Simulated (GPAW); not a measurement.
Records of electronic-structure calculations.

### Work function of ZrGe2As4 monolayer at several levels

The cell holds 7 atoms: 4 As, 2 Ge and 1 Zr. Its edges and angles: a = 3.876 Å, b = 3.876 Å, c = 28.231 Å, α = 90.0°, β = 90.0°, γ = 120.0°. Vacuum lies along c.

```xyz
7
Lattice="3.8764 0.0000 0.0000 -1.9382 3.3571 0.0000 0.0000 0.0000 28.2306" Properties=species:S:1:pos:R:3
As    0.0000    0.0000    9.0000
Ge    0.0000    2.2380   10.1196
As    0.0000    2.2380   12.5725
Zr    0.0000    0.0000   14.1153
As    0.0000    2.2380   15.6582
Ge    0.0000    2.2380   18.1110
As    0.0000    0.0000   19.2306
```

```yaml
method: GPAW, PAW setups; slab in vacuum (and 2 further levels or steps)
program: GPAW 26.7.0
settings_of_one_run: mode pw, cutoff 400 eV, PBE, k mesh (9, 9), fermi-dirac smearing, smearing width 0.05 eV, nbands 200, dipole on, probe 6.8 Å, vac 9 Å
cost: 9 runs, 43 min in all on 1 thread of Arm Neoverse V2, shared host (the runs of this entry)
notes: The layer’s cell and atoms come from the relaxation; spin-orbit coupling and temperature are left out.
work_function_upper_and_lower_face: 5.076 and 5.085 eV
dipole_along_the_normal: 0.0022 e Å, near the numerical noise
```

With plane waves and PBE the work function is 5.08 eV on the upper face and 5.08 eV on the lower. Over the sound runs of the table the upper face's work function spans 4.830 (lcao) to 5.391 eV (vdW-DF2).

[Logs are printed without paths, hosts, clocks, repeated set-up lines and the standing remarks that a program may print on its own settings, such as how far it seeks lower states.]

[Hosts, paths, dates, database ids (printed as entryN), source tags and the programs' standing remarks are cut or masked in the printed files.]
